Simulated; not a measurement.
# Scatterers in a linear Na chain

Wanted: T(E), conductance and thermopower of the chain with each of a few defects.

Method: DFT PBE, plane waves, PAW; relaxation of a chain's period, in the first sound run; inputs show where later runs differ.

Report form: the programs' logs are mostly left out.

## Step 1: Starting point

The cell holds 1 atom: 1 Na. Its edges and angles: a = 7.500 Å, b = 7.500 Å, c = 3.088 Å, α = 90.0°, β = 90.0°, γ = 90.0°. Vacuum lies along a and b. The structure's axis is c.

## Step 2: The relaxed wire

Band widths follow the bond lengths, so the chain is relaxed first. The atoms and the third cell vector are free; the box across stays fixed as vacuum. Moments are seeded so that a magnetic state can form if it lies lower. A Fermi-Dirac smearing is set since the result may be a metal. The pressure printed is a third of the stress's trace over the whole box, vacuum included; only the stress along the axis is relaxed.

The input, input.yaml:

```yaml
crystal:
  lattice:
    - [7.5, 0.0, 0.0]
    - [0.0, 7.5, 0.0]
    - [0.0, 0.0, 3.0876]
  atoms:
    - { symbol: Na, position: [0.5, 0.5, 0.0], spin: 0.5 }
magnetization:
  spin_polarized: true
kpoints:
  mp_grid: { grid: [1, 1, 26] }
scf:
  occupations: { method: fermi_dirac, width: 0.05 }
hamiltonian:
  xc: pbe
relax:
  cell: { fix: [a, b, alpha, beta, gamma] }
  max_steps: 60
```

On the command line:

```sh
dft run input.yaml --threads 4 --pin off --max-ram 8192MiB --backend cpu --events-out ev --progress --plain --runs-dir out
```

It took 3.1 s on 4 threads of Intel Xeon 6975P-C (Granite Rapids), shared host; peak memory 0.41 GiB; 10 s of CPU time.

Step by step:

| step | energy less that of the first step (eV) | largest force component (eV/Å) | pressure (GPa) | volume (Å³) |
| --- | --- | --- | --- | --- |
| 1 | 0.0000 | 0.0000 | -0.06 | 173.68 |
| 2 | -0.0056 | 0.0000 | -0.08 | 175.34 |
| 3 | -0.0233 | 0.0000 | -0.18 | 183.81 |
| 4 | -0.0264 | 0.0000 | -0.23 | 188.57 |
| 5 | -0.0265 | 0.0000 | -0.24 | 189.54 |
| 6* | -0.0267 | 0.0000 | -0.24 | 189.54 |

Relaxation steps marked * repeat the geometry before them on a plane-wave basis chosen anew for their cell, so energy and pressure can jump there.

| cell as run | before | after | change |
| --- | --- | --- | --- |
| c (Å) | 3.088 | 3.370 | +9.1 % |

Final coordinates:

```cif
data_structure
_symmetry_space_group_name_H-M 'P 1'
_symmetry_Int_Tables_number 1
_cell_length_a 7.5000
_cell_length_b 7.5000
_cell_length_c 3.3696
_cell_angle_alpha 90.000
_cell_angle_beta 90.000
_cell_angle_gamma 90.000
_cell_volume 189.54
loop_
_atom_site_label
_atom_site_type_symbol
_atom_site_fract_x
_atom_site_fract_y
_atom_site_fract_z
_atom_site_occupancy
Na1 Na 0.50000 0.50000 0.00000 1
```

Numbers from this step:

| Quantity | Value |
| --- | --- |
| energy at zero smearing | -1485.9452 eV |
| cell length along the wire | 3.370 Å |

The cell's length comes to 3.370 Å with no moment.

## Step 3: Bands of the perfect wire

This step: DFT PBE, plane waves, PAW; channels and complex bands of a perfect chain.

At the relaxed period the Bloch states of the perfect chain are found at each energy: those that move forward count the open channels, and those that decay describe how a disturbance dies away inside the wire itself. An energy step of 0.035 eV is under the 0.039 eV that the program asks for its thermal average at 300 K.

The input, input.yaml:

```yaml
crystal:
  lattice:
    - [7.5, 0.0, 0.0]
    - [0.0, 7.5, 0.0]
    - [0.0, 0.0, 3.369613222]
  atoms:
    - { symbol: Na, position: [0.5, 0.5, 0.0] }
kpoints:
  mp_grid: { grid: [1, 1, 24] }
scf:
  occupations: { method: fermi_dirac, width: 0.05 }
hamiltonian:
  xc: pbe
output:
  transmission:
    e_range: [-2, 2]
    de: 0.035
    kmesh: [1, 1]
    reduced_basis: true
    leads: [[0, 0]]
```

The job ended after 3.6 s (4 threads; peak memory 0.42 GiB).

This step gave:

| Quantity | Value |
| --- | --- |
| energy at zero smearing | -1485.9433 eV |
| channels at the energy nearest the Fermi level, one spin | 1 |
| conductance of the lead as this run defines it | 1.0000 G₀ |
| band gap | 0 eV |

Open channels of the lead, one spin against energy, zero at the Fermi level:

| energy (eV) | open channels of the lead, one spin |
| --- | --- |
| -0.915 | 0 |
| -0.810 | 1 |
| -0.705 | 1 |
| -0.600 | 1 |
| -0.495 | 1 |
| -0.390 | 1 |
| -0.285 | 1 |
| -0.215 | 1 |
| -0.110 | 1 |
| -0.005 | 1 |
| 0.100 | 1 |
| 0.205 | 1 |
| 0.310 | 1 |
| 0.415 | 1 |
| 0.485 | 1 |
| 0.590 | 1 |
| 0.695 | 1 |
| 0.800 | 1 |
| 0.905 | 1 |
| 1.010 | 1 |
| 1.115 | 1 |
| 1.185 | 1 |
| 1.290 | 1 |
| 1.395 | 1 |
| 1.500 | 1 |
| 1.605 | 1 |
| 1.710 | 1 |
| 1.815 | 1 |
| 1.885 | 1 |

The slowest values at each energy, most degenerate partners merged, listed up to 1.5 1/Å. Im kz of the slowest decaying states against energy, zero at the Fermi level:

| energy (eV) | decay 1 (Å⁻¹) | decay 2 (Å⁻¹) | decay 3 (Å⁻¹) | decay 4 (Å⁻¹) |
| --- | --- | --- | --- | --- |
| -2.0000 | 0.541 | 1.08 | 1.11 | 1.19 |
| -1.7550 | 0.481 | 1.05 | 1.08 | 1.16 |
| -1.5100 | 0.412 | 1.01 | 1.06 | 1.13 |
| -1.2650 | 0.329 | 0.981 | 1.03 | 1.10 |
| -0.9850 | 0.192 | 0.941 | 0.992 | 1.07 |
| -0.7400 | 0.904 | 0.961 | 1.04 | 1.27 |
| -0.4950 | 0.866 | 0.929 | 1.01 | 1.24 |
| -0.2500 | 0.826 | 0.896 | 0.974 | 1.21 |
| -0.0050 | 0.784 | 0.861 | 0.941 | 1.19 |
| 0.2400 | 0.740 | 0.825 | 0.906 | 1.16 |
| 0.4850 | 0.693 | 0.787 | 0.869 | 1.13 |
| 0.7650 | 0.635 | 0.741 | 0.826 | 1.10 |
| 1.0100 | 0.580 | 0.698 | 0.786 | 1.07 |
| 1.2550 | 0.519 | 0.652 | 0.744 | 1.04 |
| 1.5000 | 0.449 | 0.602 | 0.700 | 1.01 |
| 1.7450 | 0.367 | 0.547 | 0.652 | 0.974 |

By hand: the program gives 1.3774 × 10^14 S/m² over the cell's cross-section of 56.25 Å² = 5.625 × 10^-19 m², so one cell conducts 7.748 × 10^-5 S. Divided by G0 = 2e²/h = 7.748 × 10^-5 S this is 1.000 G0, a resistance of 12.9 kΩ.

At the computed energy nearest the Fermi level there are 1 channel a spin, and the thermal average gives 1.000 G₀.

## Step 4: Relaxing the junction, 14 atoms, spin none, defect HH set into the chain

This step: DFT PBE, plane waves, PAW; relaxation of a junction in a chain, ends held.

System of this step: linear Na chain, HH set into the chain. The cell holds 14 atoms: 12 Na and 2 H. Its edges and angles: a = 7.500 Å, b = 7.500 Å, c = 41.941 Å, α = 90.0°, β = 90.0°, γ = 90.0°. Regions: held atoms, 7 atoms (7 Na); free atoms, 7 atoms (5 Na and 2 H). Vacuum lies along a and b. The structure's axis is c.

7 atoms at the defect are free to relax, while 7 stay where the perfect chain has them, so that the ends still repeat as a lead.

The input, input.yaml:

```yaml
crystal:
  lattice:
    - [7.5, 0.0, 0.0]
    - [0.0, 7.5, 0.0]
    - [0.0, 0.0, 41.9407586644]
  atoms:
    - { symbol: Na, position: [0.5, 0.5, 0.0] }
    - { symbol: Na, position: [0.5, 0.5, 0.08034221] }
    - { symbol: Na, position: [0.5, 0.5, 0.160684419] }
    - { symbol: Na, position: [0.5, 0.5, 0.241026629] }
    - { symbol: Na, position: [0.5, 0.5, 0.321368838] }
    - { symbol: Na, position: [0.5, 0.5, 0.401711048] }
    - { symbol: Na, position: [0.5, 0.5, 0.482053257] }
    - { symbol: Na, position: [0.5, 0.5, 0.598288952] }
    - { symbol: Na, position: [0.5, 0.5, 0.678631162] }
    - { symbol: Na, position: [0.5, 0.5, 0.758973371] }
    - { symbol: Na, position: [0.5, 0.5, 0.839315581] }
    - { symbol: Na, position: [0.5, 0.5, 0.91965779] }
    - { symbol: H, position: [0.5, 0.5, 0.526675722] }
    - { symbol: H, position: [0.5, 0.5, 0.546942403] }
kpoints:
  mp_grid: { grid: [1, 1, 2] }
scf:
  occupations: { method: fermi_dirac, width: 0.05 }
hamiltonian:
  xc: pbe
relax:
  constraints: [{ sites: [0, 1, 2, 3, 9, 10, 11] }]
  f_tol: 0.03
  max_steps: 40
```

Elapsed: 16 s, on 4 threads; peak memory 2 GiB; 58 s of CPU time.

Step by step:

| step | energy less that of the first step (eV) | largest force component (eV/Å) |
| --- | --- | --- |
| 1 | 0.0000 | 2.1475 |
| 2 | -0.2425 | 0.6367 |
| 3 | -0.3513 | 0.2200 |
| 4 | -0.3660 | 0.1367 |
| 5 | -0.3825 | 0.0729 |
| 6 | -0.3837 | 0.0367 |
| 7 | -0.3839 | 0.0114 |

Forces are held to the 8 operations that the run works with; a distortion that breaks them can't arise in this run.

The atoms that moved most (Å):

| atom | dx | dy | dz | length |
| --- | --- | --- | --- | --- |
| Na7 | 0.000 | 0.000 | -0.599 | 0.599 |
| Na8 | 0.000 | 0.000 | 0.374 | 0.374 |
| Na6 | 0.000 | 0.000 | -0.317 | 0.317 |
| Na5 | 0.000 | 0.000 | -0.226 | 0.226 |
| Na9 | 0.000 | 0.000 | 0.096 | 0.096 |
| H13 | 0.000 | 0.000 | 0.063 | 0.063 |
| H14 | 0.000 | 0.000 | -0.023 | 0.023 |

The relaxed structure:

```cif
data_structure
_symmetry_space_group_name_H-M 'P 1'
_symmetry_Int_Tables_number 1
_cell_length_a 7.5000
_cell_length_b 7.5000
_cell_length_c 41.9408
_cell_angle_alpha 90.000
_cell_angle_beta 90.000
_cell_angle_gamma 90.000
_cell_volume 2359.17
loop_
_atom_site_label
_atom_site_type_symbol
_atom_site_fract_x
_atom_site_fract_y
_atom_site_fract_z
_atom_site_occupancy
Na1 Na 0.50000 0.50000 0.00000 1
Na2 Na 0.50000 0.50000 0.08034 1
Na3 Na 0.50000 0.50000 0.16068 1
Na4 Na 0.50000 0.50000 0.24103 1
Na5 Na 0.50000 0.50000 0.31599 1
Na6 Na 0.50000 0.50000 0.39415 1
Na7 Na 0.50000 0.50000 0.46776 1
Na8 Na 0.50000 0.50000 0.60721 1
Na9 Na 0.50000 0.50000 0.68093 1
Na10 Na 0.50000 0.50000 0.75897 1
Na11 Na 0.50000 0.50000 0.83932 1
Na12 Na 0.50000 0.50000 0.91966 1
H13 H 0.50000 0.50000 0.52818 1
H14 H 0.50000 0.50000 0.54638 1
```

Numbers from this step:

```yaml
energy_at_zero_smearing: -17862.7020 eV
```

The largest force component on a free atom ends at 0.011 eV/Å, under the limit of 0.03. The first H ends nearest to H at 0.76 Å. 1 atom of the wire itself, hydrogen apart, moved by over 0.45 Å, up to 0.60 Å.

## Step 5: Transmission, 14 atoms, spin none, defect HH set into the chain

This step: DFT PBE, plane waves, PAW; transmission of a junction in a chain.

The cell is now read as a scatterer between two semi-infinite leads, named by two sites one period apart. The scattering states in its self-consistent potential are matched to the leads' states at each energy. One point across is taken, as for a wire in vacuum.

The input, input.yaml:

```yaml
crystal:
  lattice:
    - [7.5, 0.0, 0.0]
    - [0.0, 7.5, 0.0]
    - [0.0, 0.0, 41.9407586644]
  atoms:
    - { symbol: Na, position: [0.5, 0.5, 0.0] }
    - { symbol: Na, position: [0.5, 0.5, 0.08034221] }
    - { symbol: Na, position: [0.5, 0.5, 0.160684419] }
    - { symbol: Na, position: [0.5, 0.5, 0.241026629] }
    - { symbol: Na, position: [0.5, 0.5, 0.3159886011] }
    - { symbol: Na, position: [0.5, 0.5, 0.394146011] }
    - { symbol: Na, position: [0.5, 0.5, 0.4677600171] }
    - { symbol: Na, position: [0.5, 0.5, 0.6072068216] }
    - { symbol: Na, position: [0.5, 0.5, 0.6809267067] }
    - { symbol: Na, position: [0.5, 0.5, 0.758973371] }
    - { symbol: Na, position: [0.5, 0.5, 0.839315581] }
    - { symbol: Na, position: [0.5, 0.5, 0.91965779] }
    - { symbol: H, position: [0.5, 0.5, 0.528178281] }
    - { symbol: H, position: [0.5, 0.5, 0.5463849559] }
kpoints:
  mp_grid: { grid: [1, 1, 3] }
scf:
  occupations: { method: fermi_dirac, width: 0.05 }
hamiltonian:
  xc: pbe
output:
  transmission:
    e_range: [-2, 2]
    de: 0.035
    kmesh: [1, 1]
    reduced_basis: true
    leads: [[11, 0]]
  dos: { projected: true, e_range: [-4, 3] }
  write_potential: true
  write_density: true
  volumetric_format: npy
  elf: true
```

Elapsed: 17 s, on 4 threads; peak memory 1.9 GiB.

This step gave:

```yaml
energy_at_zero_smearing: -17862.7042 eV
transmission_at_the_energy_nearest_the_fermi_level_one_spin: 0.1738
step_of_the_lead_s_hamiltonian: 5 meV
conductance_of_the_junction: 0.1718 G₀
```

Table of transmission, one spin by energy, zero at the Fermi level:

energy (eV), transmission, one spin and a bar:
```
   -2.000      0.000 
   -1.790      0.000 
   -1.615      0.000 
   -1.405      0.000 
   -1.195      0.000 
   -0.985      0.000 
   -0.810      0.081 ########
   -0.600      0.096 ##########
   -0.390      0.117 ############
   -0.215      0.139 ##############
   -0.005      0.174 ##################
    0.205      0.150 ###############
    0.415      0.147 ###############
    0.590      0.171 ##################
    0.800      0.201 #####################
    1.010      0.214 ######################
    1.185      0.229 ########################
    1.395      0.263 ###########################
    1.605      0.290 ##############################
    1.815      0.292 ##############################
```

Table of open channels of the lead, one spin by energy, zero at the Fermi level:

| energy (eV) | open channels of the lead, one spin |
| --- | --- |
| -0.985 | 0 |
| -0.810 | 1 |
| -0.600 | 1 |
| -0.390 | 1 |
| -0.215 | 1 |
| -0.005 | 1 |
| 0.205 | 1 |
| 0.415 | 1 |
| 0.590 | 1 |
| 0.800 | 1 |
| 1.010 | 1 |
| 1.185 | 1 |
| 1.395 | 1 |
| 1.605 | 1 |
| 1.815 | 1 |

Projected DOS an atom over height of the atomic layer and energy from the Fermi level. Layers: Na Na Na Na Na Na Na H H Na Na Na Na Na (hydrogen named only where alone); broadened by a Gaussian of 0.15 eV, since few k-points sample the long cell.

Values in states/eV, 22 rows by 14 columns, each cell a mean:
```
0.34 0.35 0.19 0.16 0.36 0.49 0.24 0.12 0.12 0.24 0.50 0.38 0.16 0.18
0.50 0.53 0.31 0.12 0.29 0.60 0.34 0.11 0.11 0.34 0.62 0.32 0.12 0.28
0.25 0.23 0.64 0.41 0.08 0.55 0.47 0.08 0.08 0.45 0.54 0.09 0.41 0.65
0.40 0.43 0.37 0.64 0.17 0.41 0.56 0.07 0.07 0.52 0.40 0.15 0.65 0.40
0.58 0.61 0.27 0.66 0.44 0.24 0.69 0.06 0.06 0.67 0.24 0.43 0.70 0.28
0.54 0.48 0.72 0.28 0.83 0.10 0.80 0.05 0.05 0.88 0.10 0.91 0.33 0.67
0.65 0.61 0.75 0.43 0.85 0.20 0.95 0.05 0.04 1.01 0.18 0.96 0.51 0.70
0.84 0.91 0.72 0.99 0.49 0.72 1.10 0.04 0.04 1.01 0.64 0.54 1.09 0.75
1.22 1.21 1.22 1.01 0.80 1.42 1.00 0.03 0.03 1.00 1.53 0.92 1.09 1.31
1.04 1.02 1.01 1.17 1.44 1.35 0.58 0.02 0.02 0.63 1.41 1.30 1.00 1.01
0.18 0.19 0.24 0.33 0.39 0.30 0.11 0.00 0.00 0.09 0.23 0.26 0.21 0.19
0.00 0.00 0.01 0.01 0.01 0.01 0.00 0.00 0.00 0.00 0.00 0.01 0.00 0.00
0.00 0.00 0.00 0.00 0.00 0.00 0.00 0.00 0.00 0.00 0.00 0.00 0.00 0.00
0.00 0.00 0.00 0.00 0.00 0.00 0.00 0.00 0.00 0.00 0.00 0.00 0.00 0.00
0.00 0.00 0.00 0.00 0.00 0.00 0.00 0.00 0.00 0.00 0.00 0.00 0.00 0.00
0.00 0.00 0.00 0.00 0.00 0.00 0.00 0.00 0.00 0.00 0.00 0.00 0.00 0.00
0.00 0.00 0.00 0.00 0.00 0.00 0.00 0.00 0.00 0.00 0.00 0.00 0.00 0.00
0.00 0.00 0.00 0.00 0.00 0.00 0.00 0.00 0.00 0.00 0.00 0.00 0.00 0.00
0.00 0.00 0.00 0.00 0.00 0.00 0.00 0.00 0.00 0.00 0.00 0.00 0.00 0.00
0.00 0.00 0.00 0.00 0.00 0.00 0.00 0.00 0.00 0.00 0.00 0.00 0.00 0.00
0.00 0.00 0.00 0.00 0.00 0.00 0.00 0.00 0.00 0.00 0.00 0.00 0.00 0.00
0.00 0.00 0.00 0.00 0.00 0.00 0.00 0.00 0.00 0.00 0.00 0.00 0.00 0.00
```
Columns: height of the atomic layer (Å) from 0 to 38.6 (not evenly spaced); rows upwards: energy from the Fermi level (eV) from -3.98 to 1.47.

Valence density in the ca plane at fractional y = 0.500, with atoms of Na and H within 0.2 Å of it. It is the smooth field of the valence electrons, not physical close to the nuclei.

Ten steps, logarithmic in the rise over the least value, from '0' (0 e/Å³) to '9' (18 e/Å³), each cell a mean:
```
00000000000000000000000000000000000000000000
00000000000000000000000000000000000000000000
00000000000000000000000000000000000000000000
00000000000000000000000000000000000000000000
00000000000000000000000000000000000000000000
00000000000000000000000000000000000000000000
00000000000000000000000000000000000000000000
12100000012100000122100000111000002210000012
57620000257620000377410012332100036751000157
89840000389841001699710014554200159972000379
79730000379730001588610013443100048962000269
35310000135310000244200001221000014420000134
00000000000000000000000000000000000000000000
00000000000000000000000000000000000000000000
00000000000000000000000000000000000000000000
00000000000000000000000000000000000000000000
00000000000000000000000000000000000000000000
00000000000000000000000000000000000000000000
00000000000000000000000000000000000000000000
00000000000000000000000000000000000000000000
```
Columns run along c (16.0 Å, from fractional 0.31 to 0.69 of the cell), rows up along a (7.5 Å). Atoms in or near the plane, at fractional coordinates: Na at (0.32, 0.50), Na at (0.39, 0.50), Na at (0.47, 0.50), Na at (0.61, 0.50), Na at (0.68, 0.50), H at (0.53, 0.50), H at (0.55, 0.50).

Electrostatic potential energy in the ca plane at fractional y = 0.500, with atoms of Na and H within 0.2 Å of it. With pseudopotentials it is smooth inside the atoms' cores, unlike the true potential.

Ten even steps from '0' (-47 eV) to '9' (1 eV), each cell a mean:
```
99999999999999999999999999999999999999999999
99999999999999999999999999999999999999999999
99999999999999999999999999999999999999999999
99999999999999999999999999999999999999999999
99999999999999999999999999999999999999999999
99999999999999999999999999999999999999999999
99999999999999999998999999999999998899999999
87789999887789999877889999999999987788999887
31378998741378998622589997777899862158999841
00058998610058998300278982021798840017898710
10168998720068998400378985454899850027998720
65689999865689998755789999999999875578999875
88899999988899999888899999999999988889999988
99999999999999999999999999999999999999999999
99999999999999999999999999999999999999999999
99999999999999999999999999999999999999999999
99999999999999999999999999999999999999999999
99999999999999999999999999999999999999999999
99999999999999999999999999999999999999999999
99999999999999999999999999999999999999999999
```
Columns run along c (16.0 Å, from fractional 0.31 to 0.69 of the cell; values clipped at the 3rd and 97th percentile), rows up along a (7.5 Å). Atoms in or near the plane, at fractional coordinates: Na at (0.32, 0.50), Na at (0.39, 0.50), Na at (0.47, 0.50), Na at (0.61, 0.50), Na at (0.68, 0.50), H at (0.53, 0.50), H at (0.55, 0.50).

ELF in the ca plane at fractional y = 0.500, with atoms of Na and H within 0.2 Å of it. It is the smooth field of the valence electrons, not physical close to the nuclei.

Ten even steps from '0' (0.00 × 1e-1) to '9' (10.00 × 1e-1), each cell a mean:
```
65433222234578999999999400000038999999998764
76543322335678999999998300000027999999998765
77655444456789999999996200000015899999999876
87776665667899999999985100000004899999999987
76677777655789999987773000000002677899999876
32246886421258998532232000110001332247999632
00003784100015984100001014675200000002797200
13201561013201761022100159999620002210483012
55520340255520430455510289999940045541151155
52440230352440321533520399999950154352141252
54540230354530320544520399999950055452141254
35410450135411540245300279999830024530262035
00002772000003872000000137997410000001695100
10125885210137997310111001332001110125998410
54467887544579999865552000000002455679999864
87777766666799999999884000000003789999999987
87766555556789999999996100000014899999999886
76654333345789999999997200000016999999999875
65443222234678999999998400000027999999998764
65432222234578999999999500000038999999998754
```
Columns run along c (16.0 Å, from fractional 0.31 to 0.69 of the cell), rows up along a (7.5 Å). Atoms in or near the plane, at fractional coordinates: Na at (0.32, 0.50), Na at (0.39, 0.50), Na at (0.47, 0.50), Na at (0.61, 0.50), Na at (0.68, 0.50), H at (0.53, 0.50), H at (0.55, 0.50).

By hand: the program gives 2.3660 × 10^13 S/m² over the cell's cross-section of 56.25 Å² = 5.625 × 10^-19 m², so one cell conducts 1.331 × 10^-5 S. Divided by G0 = 2e²/h = 7.748 × 10^-5 S this is 0.172 G0, a resistance of 75.1 kΩ.

The conductance is 0.172 G₀, with 1 channel a spin open in the lead. The lead's Hamiltonian steps by 5.0 meV, which the program lets pass, though it counts in the error estimate.

[end of part 1 of 3]

[Logs are printed without paths, hosts, clocks, repeated set-up lines and the standing remarks that a program may print on its own settings, such as how far it seeks lower states.]

[Hosts, paths, dates, database ids (printed as entryN), source tags and the programs' standing remarks are cut or masked in the printed files.]
